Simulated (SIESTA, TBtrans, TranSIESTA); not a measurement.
# Transport through Pd(111) with the stacking steps -, first of a series

Aim: the trend of the conductance over a series that starts from Pd(111) with the stacking steps -. The current runs along the third cell vector; the first and last atoms are layers of the leads.

Main program and level: SIESTA 5.4.2, TranSIESTA 5.4.2 and TBtrans 5.4.2; PBE, numerical atomic orbitals (DZP), PseudoDojo norm-conserving files converted to PSML; Green functions with half-infinite leads, in the first sound run; inputs show where later runs differ.

Most raw output is cut from this account.

In doubt: a PseudoDojo file used here is known to give poor structures and forces, which bears on pressures, cells, forces and phonons.

## Step 1: The starting structure

The cell holds 14 atoms: 14 Pd. Its edges and angles: a = 2.786 Å, b = 2.786 Å, c = 31.847 Å, α = 90.0°, β = 90.0°, γ = 60.0°. Regions: left electrode layer, 3 atoms (3 Pd); scattering region, 8 atoms (8 Pd); right electrode layer, 3 atoms (3 Pd). The structure's axis is c.

Structure file:

```cif
data_structure
_symmetry_space_group_name_H-M 'P 1'
_symmetry_Int_Tables_number 1
_cell_length_a 2.7860
_cell_length_b 2.7860
_cell_length_c 31.8466
_cell_angle_alpha 90.000
_cell_angle_beta 90.000
_cell_angle_gamma 60.000
_cell_volume 214.07
loop_
_atom_site_label
_atom_site_type_symbol
_atom_site_fract_x
_atom_site_fract_y
_atom_site_fract_z
_atom_site_occupancy
Pd1 Pd 0.00000 0.00000 0.03571 1
Pd2 Pd 0.33333 0.33333 0.10714 1
Pd3 Pd 0.66667 0.66667 0.17857 1
Pd4 Pd 0.00000 0.00000 0.25000 1
Pd5 Pd 0.33333 0.33333 0.32143 1
Pd6 Pd 0.66667 0.66667 0.39286 1
Pd7 Pd 0.33333 0.33333 0.46429 1
Pd8 Pd 0.66667 0.66667 0.53571 1
Pd9 Pd 0.00000 0.00000 0.60714 1
Pd10 Pd 0.33333 0.33333 0.67857 1
Pd11 Pd 0.66667 0.66667 0.75000 1
Pd12 Pd 0.00000 0.00000 0.82143 1
Pd13 Pd 0.33333 0.33333 0.89286 1
Pd14 Pd 0.66667 0.66667 0.96429 1
```

## Step 2: The electrode

The half-infinite leads enter through self-energies, which come from the Hamiltonian of one bulk principal layer. This run also gives the lead's Fermi level, to which the junction is matched.

Input file ELEC.fdf:

```
SystemLabel ELEC
NumberOfAtoms 3
NumberOfSpecies 1
%block ChemicalSpeciesLabel
  1 46 Pd
%endblock ChemicalSpeciesLabel
LatticeConstant 1.0 Ang
%block LatticeVectors
  2.786001 0.000000 0.000000
  1.393000 2.412747 0.000000
  0.000000 0.000000 6.824280
%endblock LatticeVectors
AtomicCoordinatesFormat Ang
%block AtomicCoordinatesAndAtomicSpecies
  0.000000 0.000000 1.137380 1
  1.393000 0.804249 3.412140 1
  2.786001 1.608498 5.686900 1
%endblock AtomicCoordinatesAndAtomicSpecies
XC.Functional GGA
XC.Authors PBE
PAO.BasisSize DZP
PAO.EnergyShift 0.01 Ry
PAO.SplitNorm 0.15
Mesh.Cutoff 300 Ry
ElectronicTemperature 300 K
Spin non-polarized
MaxSCFIterations 200
SCF.MustConverge true
SCF.DM.Tolerance 0.0001
SCF.H.Tolerance 0.001 eV
SCF.Mixer.Method Pulay
SCF.Mixer.Weight 0.05
SCF.Mixer.History 10
WriteMullikenPop 1
%block kgrid.MonkhorstPack
  10 0 0 0.0
  0 10 0 0.0
  0 0 14 0.0
%endblock kgrid.MonkhorstPack
Diag.ParallelOverK true
TS.HS.Save true
TS.DE.Save true
```

Command:

```console
$ OMP_NUM_THREADS=1 mpirun -n 4 siesta ELEC.fdf > s0.lead.out
```

The job ended after 11 s (4 MPI ranks of Arm Neoverse V1, shared host; peak memory 0.68 GiB).

This step gave:

```
free energy                                    : -11057.6030 eV
Fermi energy                                   : -5.537 eV
orbitals                                       : 57
largest coupling past the next principal layer : 0 eV
```

SIESTA lists orbital radii in bohr. The longest on the lead's atoms, 7.50 bohr, is 3.97 Å, so two such orbitals overlap up to 7.94 Å; the nearest atoms of layers two apart are 9.24 Å apart. The projectors of the pseudopotentials let the Hamiltonian reach a little farther than the overlap.

A principal layer may touch only the next one. The stored Hamiltonian has no element past the next layer.

## Step 3: Self-consistent junction, 0 V, 14 atoms, case reversed stacking steps 1

This step: PBE, numerical atomic orbitals (DZP), PseudoDojo norm-conserving files converted to PSML; open system by non-equilibrium Green functions (TranSIESTA 5.4.2).

The scattering region is made self-consistent with the leads attached; the density comes from a contour in the complex plane, and the charge is free to flow in or out.

Input file DEV.fdf:

```
SystemLabel DEV
NumberOfAtoms 14
NumberOfSpecies 1
%block ChemicalSpeciesLabel
  1 46 Pd
%endblock ChemicalSpeciesLabel
LatticeConstant 1.0 Ang
%block LatticeVectors
  2.786001 0.000000 0.000000
  1.393000 2.412747 0.000000
  0.000000 0.000000 31.846641
%endblock LatticeVectors
AtomicCoordinatesFormat Ang
%block AtomicCoordinatesAndAtomicSpecies
  0.000000 0.000000 1.137380 1
  1.393000 0.804249 3.412140 1
  2.786001 1.608498 5.686900 1
  0.000000 0.000000 7.961660 1
  1.393000 0.804249 10.236420 1
  2.786001 1.608498 12.511180 1
  1.393000 0.804249 14.785940 1
  2.786001 1.608498 17.060700 1
  0.000000 0.000000 19.335461 1
  1.393000 0.804249 21.610221 1
  2.786001 1.608498 23.884981 1
  0.000000 0.000000 26.159741 1
  1.393000 0.804249 28.434501 1
  2.786001 1.608498 30.709261 1
%endblock AtomicCoordinatesAndAtomicSpecies
XC.Functional GGA
XC.Authors PBE
PAO.BasisSize DZP
PAO.EnergyShift 0.01 Ry
PAO.SplitNorm 0.15
Mesh.Cutoff 300 Ry
ElectronicTemperature 300 K
Spin non-polarized
MaxSCFIterations 200
SCF.MustConverge true
SCF.DM.Tolerance 0.002
SCF.H.Tolerance 0.03 eV
TS.SCF.DM.Tolerance 0.0001
TS.SCF.H.Tolerance 2.205e-04 Ry
SCF.Mixer.Method Pulay
SCF.Mixer.Weight 0.05
SCF.Mixer.History 10
WriteMullikenPop 1
%block kgrid.MonkhorstPack
  10 0 0 0.0
  0 10 0 0.0
  0 0 2 0.0
%endblock kgrid.MonkhorstPack
%block TS.Elecs
  Left
  Right
%endblock TS.Elecs
%block TS.Elec.Left
  HS ELEC.TSHS
  DM-init bulk
  chemical-potential Left
  semi-inf-direction -A3
  electrode-position 1
  bulk true
  Eta 0.0001 eV
  Out-of-core true
  tbt.Out-of-core false
%endblock TS.Elec.Left
%block TS.Elec.Right
  HS ELEC.TSHS
  DM-init bulk
  chemical-potential Right
  semi-inf-direction +A3
  electrode-position end -1
  bulk true
  Eta 0.0001 eV
  Out-of-core true
  tbt.Out-of-core false
%endblock TS.Elec.Right
%block TS.ChemPots
  Left
  Right
%endblock TS.ChemPots
%block TS.ChemPot.Left
  mu V/2
  contour.eq
    begin
      C-Left
      T-Left
    end
%endblock TS.ChemPot.Left
%block TS.Contour.C-Left
  part circle
  from -110.0 eV + V/2 to -10 kT + V/2
  points 40
  method g-legendre
%endblock TS.Contour.C-Left
%block TS.Contour.T-Left
  part tail
  from prev to inf
  points 10
  method g-fermi
%endblock TS.Contour.T-Left
%block TS.ChemPot.Right
  mu -V/2
  contour.eq
    begin
      C-Right
      T-Right
    end
%endblock TS.ChemPot.Right
%block TS.Contour.C-Right
  part circle
  from -110.0 eV - V/2 to -10 kT - V/2
  points 40
  method g-legendre
%endblock TS.Contour.C-Right
%block TS.Contour.T-Right
  part tail
  from prev to inf
  points 10
  method g-fermi
%endblock TS.Contour.T-Right
TS.Elecs.Neglect.Principal true
TS.Contours.Eq.Pole 2.5 eV
%block TS.Contours.nEq
  neq
%endblock TS.Contours.nEq
%block TS.Contour.nEq.neq
  part line
  from -|V|/2 - 5 kT to |V|/2 + 5 kT
  delta 0.02 eV
  method mid-rule
%endblock TS.Contour.nEq.neq
Diag.ParallelOverK true
SaveElectrostaticPotential true
DM.UseSaveDM true
SolutionMethod transiesta
TS.Voltage 0 eV
TS.SCF.dQ.Converge false
TS.Contours.nEq.Eta 0.005 eV
```

Command:

```console
$ OMP_NUM_THREADS=1 mpirun -n 4 siesta DEV.fdf > s0.scf0.out
```

Wall time 5.2 min (4 MPI ranks); peak memory 0.96 GiB.

Numbers from this step:

```
orbitals                         : 266
excess charge of the open region : 3.09e-4 e
```

The open region is not held to a fixed charge; it ends 3.1e-4 electron over neutrality, which is small.

## Step 4: Transmission at zero bias, 14 atoms, case reversed stacking steps 1

This step: PBE, numerical atomic orbitals (DZP), PseudoDojo norm-conserving files converted to PSML; open system by non-equilibrium Green functions (TBtrans 5.4.2).

T(E) comes from the Green function of the saved Hamiltonian with both leads attached, energy by energy.

Input file TBT.fdf:

```
TS.Voltage 0 eV
%block TBT.k
  18 0 0 0.0
  0 18 0 0.0
  0 0 1 0.0
%endblock TBT.k
%block TBT.Contour.line
  from -1.02 eV to 1.02 eV
  delta 0.04 eV
  method mid-rule
%endblock TBT.Contour.line
TBT.T.Bulk true
TBT.DOS.Gf true
TBT.T.Eig 0
TBT.Elecs.Eta 0.0001 eV
%include DEV.fdf
```

Command:

```console
$ OMP_NUM_THREADS=1 mpirun -n 4 tbtrans TBT.fdf > s0.tbt0.out
```

Elapsed: 53 s, on 4 MPI ranks; peak memory 0.18 GiB.

This step gave:

* transmission at the Fermi level: 0.8409
* open channels of the lead: 1.390
* conductance: 0.8495 G₀
* conductance per area: 9.79e14 S/m²
* thermopower: 21.82 μV/K

One spin. Table of transmission by energy, zero at the Fermi level:

```csv
energy (eV),transmission
-1.000,1.43
-0.920,1.43
-0.800,1.49
-0.720,1.57
-0.600,1.49
-0.520,1.42
-0.440,1.54
-0.320,1.53
-0.280,1.60
-0.240,1.60
-0.160,1.51
-0.040,0.924
0.000,0.841
0.040,0.746
0.160,0.510
0.240,0.422
0.320,0.422
0.440,0.487
0.520,0.486
0.600,0.504
0.720,0.513
0.800,0.520
0.920,0.531
1.000,0.533
```

At the mean Fermi level; k in fractions of b1, b2. Transmission by k, the first 40 of 164 rows:

```csv
k1,k2,weight,t
-0.4444,-2.77e-17,0.006173,1.395
-0.3889,-2.48e-17,0.006173,1.341
-0.3333,-1.70e-17,0.006173,1.871
-0.2778,-1.67e-17,0.006173,1.833
-0.2222,-1.38e-17,0.006173,1.648
-0.1667,-8.52e-18,0.006173,1.236
-0.1111,-6.92e-18,0.006173,0.9963
-0.05556,-3.46e-18,0.006173,0.988
0,0,0.003086,0.9999
0.5,3.05e-17,0.003086,0.9844
-0.4444,0.05556,0.006173,0.7108
-0.3889,0.05556,0.006173,0.6604
-0.3333,0.05556,0.006173,0.3021
-0.2778,0.05556,0.006173,1.277
-0.2222,0.05556,0.006173,0.76
-0.1667,0.05556,0.006173,0.9409
-0.1111,0.05556,0.006173,0.9705
-0.05556,0.05556,0.006173,0.9795
0,0.05556,0.006173,0.988
0.05556,0.05556,0.006173,0.988
0.1111,0.05556,0.006173,0.9796
0.1667,0.05556,0.006173,0.9705
0.2222,0.05556,0.006173,0.9409
0.2778,0.05556,0.006173,0.7595
0.3333,0.05556,0.006173,1.278
0.3889,0.05556,0.006173,0.3022
0.4444,0.05556,0.006173,0.6551
0.5,0.05556,0.006173,0.7127
-0.4444,0.1111,0.006173,0.07993
-0.3889,0.1111,0.006173,0.6226
-0.3333,0.1111,0.006173,0.507
-0.2778,0.1111,0.006173,0.05912
-0.2222,0.1111,0.006173,0.5882
-0.1667,0.1111,0.006173,0.8447
-0.1111,0.1111,0.006173,0.9201
-0.05556,0.1111,0.006173,0.9705
0,0.1111,0.006173,0.9963
0.05556,0.1111,0.006173,0.9796
0.1111,0.1111,0.006173,0.9963
0.1667,0.1111,0.006173,0.9706
```

Mulliken DOS an atom, one spin over height of the atomic layer and energy from the Fermi level.

Values in states/eV, 22 rows by 8 columns, each cell a mean:
```
0.09 0.08 0.08 0.08 0.08 0.09 0.09 0.09
0.09 0.09 0.08 0.08 0.09 0.09 0.10 0.10
0.09 0.09 0.08 0.08 0.09 0.09 0.08 0.09
0.08 0.09 0.09 0.09 0.09 0.08 0.08 0.08
0.11 0.11 0.10 0.10 0.11 0.11 0.10 0.10
0.21 0.19 0.16 0.16 0.19 0.21 0.21 0.19
0.15 0.19 0.21 0.21 0.19 0.15 0.13 0.12
0.11 0.12 0.15 0.15 0.12 0.11 0.11 0.11
0.32 0.26 0.19 0.19 0.26 0.31 0.36 0.40
0.83 0.74 0.64 0.65 0.75 0.80 0.74 0.69
1.25 1.21 1.61 1.61 1.21 1.19 1.00 1.07
1.46 1.43 1.41 1.41 1.43 1.40 1.43 1.45
1.63 1.64 1.63 1.63 1.64 1.56 1.63 1.66
1.39 1.34 1.28 1.28 1.35 1.35 1.34 1.40
1.07 1.14 1.18 1.18 1.14 1.03 1.01 1.03
0.92 1.00 1.08 1.08 1.00 0.89 0.96 1.02
0.75 0.84 0.97 0.98 0.84 0.73 0.76 0.80
0.87 0.85 0.96 0.96 0.85 0.84 0.90 0.96
1.00 0.90 0.93 0.93 0.90 0.97 0.98 1.01
0.86 0.81 0.81 0.81 0.81 0.83 0.84 0.87
0.84 0.83 0.74 0.74 0.83 0.82 0.82 0.85
0.87 0.78 0.67 0.67 0.78 0.85 0.85 0.87
```
Columns: height of the atomic layer (Å) from 7.96 to 23.9; rows upwards: energy from the Fermi level (eV) from -1 to 1.

One spin. Open channels of the lead against energy, zero at the Fermi level:

```csv
energy (eV),open channels of the lead
-1.000,1.87
-0.960,1.83
-0.880,1.72
-0.840,1.73
-0.800,1.79
-0.720,1.91
-0.680,1.91
-0.640,1.89
-0.560,1.78
-0.520,1.74
-0.440,1.89
-0.400,1.87
-0.360,1.93
-0.280,1.96
-0.240,2.02
-0.200,2.04
-0.120,1.94
-0.080,1.81
-0.040,1.58
0.000,1.39
0.040,1.15
0.080,1.00
0.120,0.910
0.200,0.705
0.240,0.614
0.280,0.484
0.360,0.484
0.400,0.484
0.440,0.521
0.520,0.521
0.560,0.521
0.640,0.521
0.680,0.521
0.720,0.521
0.800,0.577
0.840,0.577
0.880,0.577
0.960,0.577
1.000,0.577
```

One spin; device region. Density of states, device against energy, zero at the Fermi level; read off at these points:

```csv
energy (eV),"density of states, device (states/eV)"
-1.000,6.37
-0.920,7.15
-0.800,6.17
-0.720,6.99
-0.640,8.56
-0.600,6.84
-0.520,5.89
-0.440,7.42
-0.320,8.53
-0.240,10.1
-0.160,11.9
-0.120,14.5
-0.040,10.7
0.000,11.7
0.040,10.7
0.160,5.46
0.240,2.25
0.320,0.963
0.440,1.73
0.520,1.44
0.600,0.815
0.720,0.656
0.800,0.705
0.920,0.728
1.000,0.677
```

The conductance is 0.849 G0. By hand: With G0 = 2e²/h = 77.48 µS, G = 0.849 × 77.48 µS = 65.8 µS, a resistance of 15.2 kΩ a cell. Mott's formula S = −(π²k²T/3e) d ln T/dE has the factor 7.33 µV/K × eV at 300 K; T(−0.05 eV) = 0.9631 and T(+0.05 eV) = 0.7349 give a slope of -2.70 per eV and S ≈ 19.8 µV/K, against 21.8 from the full integral. Per area that is a resistance of 0.00102 Ω µm², or 0.394 fΩ m² once the contact resistance of the lead's 1.383 channels (thermal mean) is taken off.

## Step 5: Self-consistent junction, 0 V, 16 atoms, case reversed stacking steps 2

This step: PBE, numerical atomic orbitals (DZP), PseudoDojo norm-conserving files converted to PSML; open system by non-equilibrium Green functions (TranSIESTA 5.4.2).

System of this step: Pd(111) with the stacking steps - -. The cell holds 16 atoms: 16 Pd. Its edges and angles: a = 2.786 Å, b = 2.786 Å, c = 36.396 Å, α = 90.0°, β = 90.0°, γ = 60.0°. Regions: left electrode layer, 3 atoms (3 Pd); scattering region, 10 atoms (10 Pd); right electrode layer, 3 atoms (3 Pd). The structure's axis is c.

Changed here: reversed stacking steps 2.

DEV.fdf, as its differences from that of step 3:

```diff
@@ -1,3 +1,3 @@
 SystemLabel DEV
-NumberOfAtoms 14
+NumberOfAtoms 16
 NumberOfSpecies 1
@@ -10,3 +10,3 @@
   1.393000 2.412747 0.000000
-  0.000000 0.000000 31.846641
+  0.000000 0.000000 36.396161
 %endblock LatticeVectors
@@ -21,9 +21,11 @@
   1.393000 0.804249 14.785940 1
-  2.786001 1.608498 17.060700 1
-  0.000000 0.000000 19.335461 1
-  1.393000 0.804249 21.610221 1
-  2.786001 1.608498 23.884981 1
-  0.000000 0.000000 26.159741 1
-  1.393000 0.804249 28.434501 1
-  2.786001 1.608498 30.709261 1
+  0.000000 0.000000 17.060700 1
+  1.393000 0.804249 19.335461 1
+  2.786001 1.608498 21.610221 1
+  0.000000 0.000000 23.884981 1
+  1.393000 0.804249 26.159741 1
+  2.786001 1.608498 28.434501 1
+  0.000000 0.000000 30.709261 1
+  1.393000 0.804249 32.984021 1
+  2.786001 1.608498 35.258781 1
 %endblock AtomicCoordinatesAndAtomicSpecies
```

Command:

```console
$ OMP_NUM_THREADS=1 mpirun -n 4 siesta DEV.fdf > s1.scf0.out
```

It took 6.1 min on 4 MPI ranks; peak memory 1 GiB.

The open region is not held to a fixed charge; it ends 8.0e-4 electron over neutrality, which is small.

## Step 6: T(E) at 0 V, 16 atoms, case reversed stacking steps 2

This step: PBE, numerical atomic orbitals (DZP), PseudoDojo norm-conserving files converted to PSML; open system by non-equilibrium Green functions (TBtrans 5.4.2).

TBT.fdf is that of step 4.

Command:

```console
$ OMP_NUM_THREADS=1 mpirun -n 4 tbtrans TBT.fdf > s1.tbt0.out
```

It took 55 s on 4 MPI ranks; peak memory 0.18 GiB.

One spin. The transmission by energy, zero at the Fermi level:

```csv
energy (eV),transmission
-1.000,1.45
-0.960,1.43
-0.880,1.40
-0.840,1.39
-0.800,1.43
-0.720,1.55
-0.680,1.55
-0.640,1.53
-0.560,1.53
-0.520,1.54
-0.440,1.61
-0.400,1.59
-0.360,1.64
-0.280,1.73
-0.240,1.68
-0.200,1.59
-0.120,1.34
-0.080,1.18
-0.040,1.000
0.000,0.919
0.040,0.843
0.080,0.723
0.120,0.666
0.200,0.483
0.240,0.439
0.280,0.407
0.360,0.428
0.400,0.444
0.440,0.481
0.520,0.507
0.560,0.508
0.640,0.515
0.680,0.516
0.720,0.516
0.800,0.521
0.840,0.525
0.880,0.527
0.960,0.531
1.000,0.535
```

The conductance is 0.928 G0, 9.3 % over that of the case reversed stacking steps 1. Per area that is a resistance of 9.3e-4 Ω µm², or 0.307 fΩ m² once the contact resistance of the lead's 1.383 channels (thermal mean) is taken off.

## Step 7: Self-consistent junction, 0 V, 15 atoms, case reversed stacking steps 3

This step: PBE, numerical atomic orbitals (DZP), PseudoDojo norm-conserving files converted to PSML; open system by non-equilibrium Green functions (TranSIESTA 5.4.2).

System of this step: Pd(111) with the stacking steps - - -. The cell holds 15 atoms: 15 Pd. Cell: a = 2.786 Å, b = 2.786 Å, c = 34.121 Å, α = 90.0°, β = 90.0°, γ = 60.0°. Regions: left electrode layer, 3 atoms (3 Pd); scattering region, 9 atoms (9 Pd); right electrode layer, 3 atoms (3 Pd). The structure's axis is c.

Changed here: reversed stacking steps 3.

DEV.fdf, as its differences from that of step 5:

```diff
@@ -1,3 +1,3 @@
 SystemLabel DEV
-NumberOfAtoms 16
+NumberOfAtoms 15
 NumberOfSpecies 1
@@ -10,3 +10,3 @@
   1.393000 2.412747 0.000000
-  0.000000 0.000000 36.396161
+  0.000000 0.000000 34.121401
 %endblock LatticeVectors
@@ -22,10 +22,9 @@
   0.000000 0.000000 17.060700 1
-  1.393000 0.804249 19.335461 1
-  2.786001 1.608498 21.610221 1
-  0.000000 0.000000 23.884981 1
-  1.393000 0.804249 26.159741 1
-  2.786001 1.608498 28.434501 1
-  0.000000 0.000000 30.709261 1
-  1.393000 0.804249 32.984021 1
-  2.786001 1.608498 35.258781 1
+  2.786001 1.608498 19.335461 1
+  0.000000 0.000000 21.610221 1
+  1.393000 0.804249 23.884981 1
+  2.786001 1.608498 26.159741 1
+  0.000000 0.000000 28.434501 1
+  1.393000 0.804249 30.709261 1
+  2.786001 1.608498 32.984021 1
 %endblock AtomicCoordinatesAndAtomicSpecies
```

Command:

```console
$ OMP_NUM_THREADS=1 mpirun -n 4 siesta DEV.fdf > s2.scf0.out
```

The job ended after 3.6 min (4 MPI ranks; peak memory 0.97 GiB).

The open region is not held to a fixed charge; it ends 5.6e-4 electron over neutrality, which is small.

## Step 8: Transmission at zero bias, 15 atoms, case reversed stacking steps 3

This step: PBE, numerical atomic orbitals (DZP), PseudoDojo norm-conserving files converted to PSML; open system by non-equilibrium Green functions (TBtrans 5.4.2).

TBT.fdf is that of step 6.

Command:

```console
$ OMP_NUM_THREADS=1 mpirun -n 4 tbtrans TBT.fdf > s2.tbt0.out
```

It took 59 s on 4 MPI ranks; peak memory 0.19 GiB.

One spin. Transmission against energy, zero at the Fermi level:

```csv
energy (eV),transmission
-1.000,1.33
-0.920,1.36
-0.800,1.44
-0.720,1.57
-0.680,1.58
-0.600,1.54
-0.520,1.48
-0.440,1.52
-0.320,1.45
-0.240,1.50
-0.160,1.42
-0.040,1.02
0.000,0.862
0.040,0.671
0.160,0.489
0.240,0.438
0.320,0.458
0.440,0.470
0.520,0.477
0.600,0.492
0.720,0.501
0.800,0.505
0.920,0.517
1.000,0.534
```

The conductance is 0.865 G0, 1.8 % over that of the case reversed stacking steps 1. Per area that is a resistance of 0.00100 Ω µm², or 0.376 fΩ m² once the contact resistance of the lead's 1.383 channels (thermal mean) is taken off.

## Step 9: The junction at zero bias, 17 atoms, case reversed stacking steps 4

This step: PBE, numerical atomic orbitals (DZP), PseudoDojo norm-conserving files converted to PSML; open system by non-equilibrium Green functions (TranSIESTA 5.4.2).

System of this step: Pd(111) with the stacking steps - - - -. The cell holds 17 atoms: 17 Pd. Cell: a = 2.786 Å, b = 2.786 Å, c = 38.671 Å, α = 90.0°, β = 90.0°, γ = 60.0°. Regions: left electrode layer, 3 atoms (3 Pd); scattering region, 11 atoms (11 Pd); right electrode layer, 3 atoms (3 Pd). The structure's axis is c.

Changed here: reversed stacking steps 4.

DEV.fdf, as its differences from that of step 7:

```diff
@@ -1,3 +1,3 @@
 SystemLabel DEV
-NumberOfAtoms 15
+NumberOfAtoms 17
 NumberOfSpecies 1
@@ -10,3 +10,3 @@
   1.393000 2.412747 0.000000
-  0.000000 0.000000 34.121401
+  0.000000 0.000000 38.670921
 %endblock LatticeVectors
@@ -23,8 +23,10 @@
   2.786001 1.608498 19.335461 1
-  0.000000 0.000000 21.610221 1
-  1.393000 0.804249 23.884981 1
-  2.786001 1.608498 26.159741 1
-  0.000000 0.000000 28.434501 1
-  1.393000 0.804249 30.709261 1
-  2.786001 1.608498 32.984021 1
+  1.393000 0.804249 21.610221 1
+  2.786001 1.608498 23.884981 1
+  0.000000 0.000000 26.159741 1
+  1.393000 0.804249 28.434501 1
+  2.786001 1.608498 30.709261 1
+  0.000000 0.000000 32.984021 1
+  1.393000 0.804249 35.258781 1
+  2.786001 1.608498 37.533541 1
 %endblock AtomicCoordinatesAndAtomicSpecies
```

Command:

```console
$ OMP_NUM_THREADS=1 mpirun -n 4 siesta DEV.fdf > s3.scf0.out
```

Wall time 8.8 min (4 MPI ranks); peak memory 1 GiB.

The open region is not held to a fixed charge; it ends 8.1e-4 electron over neutrality, which is small.

(Continued in part 2 of 2.)

[Logs are printed without paths, hosts, clocks, repeated set-up lines and the standing remarks that a program may print on its own settings, such as how far it seeks lower states.]

[Hosts, paths, dates, database ids (printed as entryN), source tags and the programs' standing remarks are cut or masked in the printed files.]
